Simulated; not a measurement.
## Quasiparticle gap of HfS2 (1T monolayer)

Wanted: the fundamental gap of HfS2 (1T monolayer) with a many-body correction, and what it costs.

Method: PBE, then G0W0 on it, plane waves, PAW.

## (1) The starting structure

The cell holds 3 atoms: 1 Hf and 2 S. Its edges and angles: a = 3.656 Å, b = 3.656 Å, c = 29.000 Å, α = 90.0°, β = 90.0°, γ = 120.0°. Vacuum lies along c.

The structure was relaxed with PBE. The runs that relaxed it are not among those shown. Spin-orbit coupling is left out unless a step names it. The default PAW set here is soft_2. Its files were made with PBE. The Coulomb interaction is cut off across the vacuum.

## (2) The PBE band structure

Levels along a band path, at the cheap level, show where the edges lie and whether the meshes to come will hold them.

This step: DFT, PBE, plane waves, PAW.

Input file input.yaml:

```yaml
crystal:
  lattice:
    - [3.6556486985, 0.0, 0.0]
    - [-1.8278243492, 3.1658846402, 0.0]
    - [0.0, 0.0, 29.0]
  atoms:
    - { symbol: Hf, position: [0.0, 0.0, 0.5] }
    - { symbol: S, position: [0.3333333333, 0.6666666667, 0.549798938] }
    - { symbol: S, position: [0.6666666667, 0.3333333333, 0.450201062] }
  periodic: [true, true, false]
kpoints:
  mp_grid: { grid: [6, 6, 1] }
  band_path:
    path:
      - [0, 0, 0]
      - [0.5, 0, 0]
      - [0.3333333333333, 0.3333333333333, 0]
      - [0, 0, 0]
    npoints: 10
hamiltonian:
  xc: pbe
scf:
  occupations: { method: fermi_dirac, width: 0.02 }
  n_extra_bands: 5
output:
  eigenvalues: true
  write_density: true
  write_potential: true
  elf: true
  volumetric_format: npy
```

Launch:

```sh
dft run input.yaml --threads 3 --pin off --max-ram 92160MiB --backend cuda --events-out ev --progress --plain --runs-dir out --devices 1 --max-vram 13GiB  # rebuilt from the run's record
```

Numbers of over 12 decimals in the logs are rounded to 6 here.

The program printed:

```text
scf.n_extra_bands = 5 over 19 filled bands (N_el = 38.0): the run solves 24 bands
GPUs: using 1 of 1 available (devices: 1).
Engine: dft, x86_64-unknown-linux-gnu
Pseudopotentials: kind: paw
Pseudopotential: Hf, paw, valence charge 26, recommended cutoff 420 eV (normal), Hf.paw
Pseudopotential: S, paw, valence charge 6, recommended cutoff 420 eV (normal), S.paw
Functional definition: PBE
  parameter kappa = 0.804
  parameter beta = 0.066725
  exchange = pbe_x(kappa = kappa, mu = beta*pi^2/3)
  correlation = pbe_c(beta = beta)
device memory: the entry about to start is reckoned to put 3.7 GiB on a device that reports 46.8 GiB free (of which the cap on the GPU budget leaves the run 13.0 GiB)
GPU FFT provider: cuFFT
GPU libraries: cuBLAS 13.8.2, cuFFT 12.4.0, cuSOLVER 12.3.4
Crystal: 3 atoms, lattice volume = 335.627 Å³
Basis set: ecut = 420 eV, 6433 PW (Γ)
Bands: 24, of which v1, the nominal top of the filled ones, is band 19 counted from 1 (18 counted from 0)
Symmetry: 12 space group operations
Space group: P-3m1 (ITA 164), of the structure as read, at distance tolerance 6.9e-5 Å
k-points: 7 of 36
Non-local potential: Hf, projectors of the file, l = 0: 3, l = 1: 2, l = 2: 2, l = 3: 3
Non-local potential: S, projectors of the file, l = 0: 2, l = 1: 2, l = 2: 2
PAW form: soft (Blöchl's): semilocal exchange-correlation on the pseudo side does not see the compensation charge
PAW one-centre angular grid: Hf, 590 points (default); XC on 64 Gauss nodes
PAW one-centre angular grid: S, 110 points (default); XC on 64 Gauss nodes
Initial density: superposition of atomic densities (neutral atoms: chi_scale 0, normalization atom), corrected by the library's trained network
Initial wavefunctions: pseudopotential atomic-orbital guess
GPU buffer pool allocated for 125000 grid points (all kernels)
GPU transforms: local potential and band sums: pruned to the plane-wave sphere, on 25×25×200
Functional: x = pbe(κ = 0.804, μ = 0.219515), c = pbe(β = 0.066725)
SCF iter   1: F=—  HF=-17530.193507 eV  |F-HF|=—  |Δ(HF+E_count)|=         —  Δρ=6.76e-4  dr2=2.13e-3  ethr=1.77e-3  ⟨swp⟩=12.7  Hψ=1203  notcnv=0
preconditioner: auto → none  [insulator: Δε(μ)=1.303 eV  Ē_g=12.167 eV  σ=0.020 eV  W_gap=1.00  n_scr=16 (ndim 8)  ℏωp=11.1 eV  f_vac=0.779  D(μ)=0.00/eV (n_scr^D=0)  ε∞_Penn≈1.8]
SCF iter   2: F=—  HF=-17530.194829 eV  |F-HF|=—  |Δ(HF+E_count)|=   1.32e-3  Δρ=4.37e-4  dr2=1.26e-3  ethr=5.61e-6  ⟨swp⟩=4.1  Hψ=610  notcnv=0  defer=7
SCF iter   3: F=—  HF=-17530.194924 eV  |F-HF|=—  |Δ(HF+E_count)|=   9.48e-5  Δρ=2.42e-4  dr2=2.89e-4  ethr=3.30e-6  ⟨swp⟩=2.4  Hψ=241  notcnv=0  defer=7
SCF iter   4: F=—  HF=-17530.195187 eV  |F-HF|=—  |Δ(HF+E_count)|=   2.63e-4  Δρ=1.16e-4  dr2=3.30e-5  ethr=7.61e-7  ⟨swp⟩=3.1  Hψ=267  notcnv=0  defer=7
SCF iter   5: F=—  HF=-17530.195440 eV  |F-HF|=—  |Δ(HF+E_count)|=   2.53e-4  Δρ=3.28e-5  dr2=4.13e-6  ethr=8.69e-8  ⟨swp⟩=3.6  Hψ=361  notcnv=0  defer=7
SCF iter   6: F=—  HF=-17530.195466 eV  |F-HF|=—  |Δ(HF+E_count)|=   2.62e-5  Δρ=7.03e-6  dr2=9.32e-8  ethr=2.63e-10  ⟨swp⟩=11.3  Hψ=1030  notcnv=0
SCF iter   7: F=-17530.195467 eV  HF=-17530.195467 eV  |F-HF|=1.46e-8  |Δ(HF+E_count)|=   7.80e-7  Δρ=1.79e-6  dr2=1.07e-8  ethr=2.45e-10  ⟨swp⟩=6.1  Hψ=581  notcnv=0
SCF 1 converged in 7 iterations: F = -17530.195467 eV  dr2 = 1.07e-8
  greatest PAW one-centre occupation: 0.999 electrons in one spin orbital (limit 2), on the Hf atom at site 0 (counted from 0), in its partial waves of l = 0
device memory: the entry about to start is reckoned to put 2.5 GiB on a device that reports 38.2 GiB free (of which the cap on the GPU budget leaves the run 13.0 GiB)
NSCF: frozen V_eff on 31 k-points, pencils in batches of 32, up to order 108
WARN: The output density's exchange-correlation potential varies sharply where the density is thin. Do not read a vacuum level from v_tot or v_xc, or from such a field of the output density. On a cell that repeats whose density bears no net charge and no dipole along the vacuum's axis use v_es (v_loc + v_h of the components); under efield.dipole_correction with no amplitude use v_es + v_field, which holds any externa [...]
SCF converged after 7 iterations
Free energy (F): -17530.195467 eV
Harris-Foulkes:  -17530.195467 eV  (|F-HF|=1.46e-8)
Internal energy: -17530.195467 eV  (E = F + TS)
E sigma→0 (E₀):  -17530.195467 eV
Fermi energy:    -5.756208 eV
--- Per-component energies (eV) ---
  E_band       = -791.778075
  E_kinetic    = 632.967536
  E_local      = -75877.926959  (includes V_loc(G=0)·N_el)
  E_nonlocal   = -1187.031123
  E_hartree    = 37332.277370
  E_xc         = -493.534217
  E_vxc        = -440.001982  (∫ρ·V_xc dr)
  E_paw        = -8127.168430  (= ΣΔE_a)
  E_vpaw       = 1415.670732  (= ΣTr[D̂ρ^β])
  E_aug_tail   = 0.000002  (compensation charges beyond the density's cutoff)
  E_ewald      = 30190.220354
  E_smearing   = -0.000000  (= −TS)
  E_closure    = -0.000000  (closes the sum)
  Σ components = -17530.195467   (vs F -17530.195467, Δ=0.00e0)
--- Band table (eV; the first three rows and the last of 7) ---
  k-point 0: bands = [... 15 lower, -9.0126, -7.2259, -6.4099, -6.4099, -4.3422, -4.3422, -3.5891, -1.0935, ... 1 higher]
  k-point 1: bands = [... 15 lower, -8.8665, -7.8826, -6.9796, -6.8451, -4.4572, -3.5880, -3.0743, -1.5264, ... 1 higher]
  k-point 2: bands = [... 15 lower, -8.8475, -8.7324, -7.4418, -7.2303, -4.9243, -2.7063, -2.4555, -0.7303, ... 1 higher]
  k-point 6: bands = [... 15 lower, -9.7717, -8.2092, -8.2092, -8.1413, -3.6401, -2.7858, -2.7858, -0.5124, ... 1 higher]
```

It took 7.8 s on 1 × NVIDIA H100 80GB HBM3 (shared by 6 runs) with 3 threads of AMD EPYC 7R13 (Zen 3), shared host; peak memory 0.98 GiB.

This step gave:

* filled bands: 19
* gap: 1.316 eV
* valence top at: Γ
* conduction bottom at: M
* least direct gap: 2.068 eV
* cell height: 29.00 Å
* thickness between outer atoms: 2.888 Å
* ionisation potential (top face): 6.410 eV
* electron affinity (top face): 5.094 eV

The gap is indirect, with the least direct gap 0.75 eV higher.

The electronic bands at the labelled points (eV, zero at the top of the highest nominally filled band):

| point | band 16 | band 17 | band 18 | band 19 | band 20 | band 21 | band 22 | band 23 |
| --- | --- | --- | --- | --- | --- | --- | --- | --- |
| Γ | -2.60 | -0.82 | 0.00 | 0.00 | 2.07 | 2.07 | 2.82 | 5.32 |
| halfway | -2.35 | -2.33 | -0.88 | -0.49 | 1.70 | 3.32 | 3.68 | 5.02 |
| M | -2.37 | -2.22 | -1.23 | -1.05 | 1.32 | 4.07 | 4.11 | 6.21 |
| halfway | -2.35 | -2.18 | -1.84 | -1.32 | 2.13 | 3.82 | 3.91 | 5.61 |
| K | -3.36 | -1.80 | -1.80 | -1.73 | 2.77 | 3.62 | 3.62 | 5.90 |
| halfway | -2.65 | -2.09 | -1.52 | -0.53 | 2.42 | 2.68 | 4.09 | 5.02 |
| Γ | -2.60 | -0.82 | 0.00 | 0.00 | 2.07 | 2.07 | 2.82 | 5.32 |

ELF in the ca plane at fractional y = 0.000, with atoms of Hf within 0.2 Å of it. It is the smooth field of the valence electrons, not physical close to the nuclei.

Values, 6 rows by 16 columns, each cell a mean:
```
0.00 0.00 0.00 0.00 0.00 0.00 0.05 0.12 0.63 0.63 0.12 0.05 0.00 0.00 0.00 0.00
0.00 0.00 0.00 0.00 0.00 0.03 0.28 0.54 0.26 0.26 0.54 0.28 0.03 0.00 0.00 0.00
0.00 0.00 0.00 0.00 0.00 0.09 0.55 0.77 0.43 0.43 0.77 0.55 0.09 0.00 0.00 0.00
0.00 0.00 0.00 0.00 0.00 0.07 0.49 0.74 0.35 0.35 0.74 0.49 0.07 0.00 0.00 0.00
0.00 0.00 0.00 0.00 0.00 0.02 0.18 0.38 0.35 0.35 0.38 0.18 0.02 0.00 0.00 0.00
0.00 0.00 0.00 0.00 0.00 0.00 0.03 0.07 0.68 0.68 0.07 0.03 0.00 0.00 0.00 0.00
```
Columns run along c (16.0 Å, from fractional 0.20 to 0.75 of the cell), rows up along a (3.7 Å). Atoms in or near the plane, at fractional coordinates: Hf at (0.50, 0.00).

Valence density in the ca plane at fractional y = 0.000, with atoms of Hf within 0.2 Å of it. It is the smooth field of the valence electrons, not physical close to the nuclei.

Ten steps, logarithmic in the rise over the least value, from '0' (0 e/Å³) to '9' (30 e/Å³), each cell a mean:
```
00000000000000000000014798620000000000000000
00000000000000000000012566310000000000000000
00000000000000000000111222111000000000000000
00000000000000000001111111111100000000000000
00000000000000000001111100111110000000000000
00000000000000000001111101111110000000000000
00000000000000000000111111111100000000000000
00000000000000000000011344211000000000000000
00000000000000000000013687510000000000000000
00000000000000000000014899620000000000000000
```
Columns run along c (16.0 Å, from fractional 0.20 to 0.75 of the cell), rows up along a (3.7 Å). Atoms in or near the plane, at fractional coordinates: Hf at (0.50, 0.00).

(Continued in part 2 of 2.)

[Paths, hosts, dates, memory and timing lines, banners, echoed tables and standing remarks are left out of the program output.]

[Logs are printed without paths, hosts, clocks, repeated set-up lines and the standing remarks that a program may print on its own settings, such as how far it seeks lower states.]

[Runs of the session that timed out or met a known fault of the program may be left out.]

[Cells called generated may have been cut or substituted from an entry of the Crystallography Open Database or the Materials Project.]

[Hosts, paths, dates, database ids (printed as entryN), source tags and the programs' standing remarks are cut or masked in the printed files.]
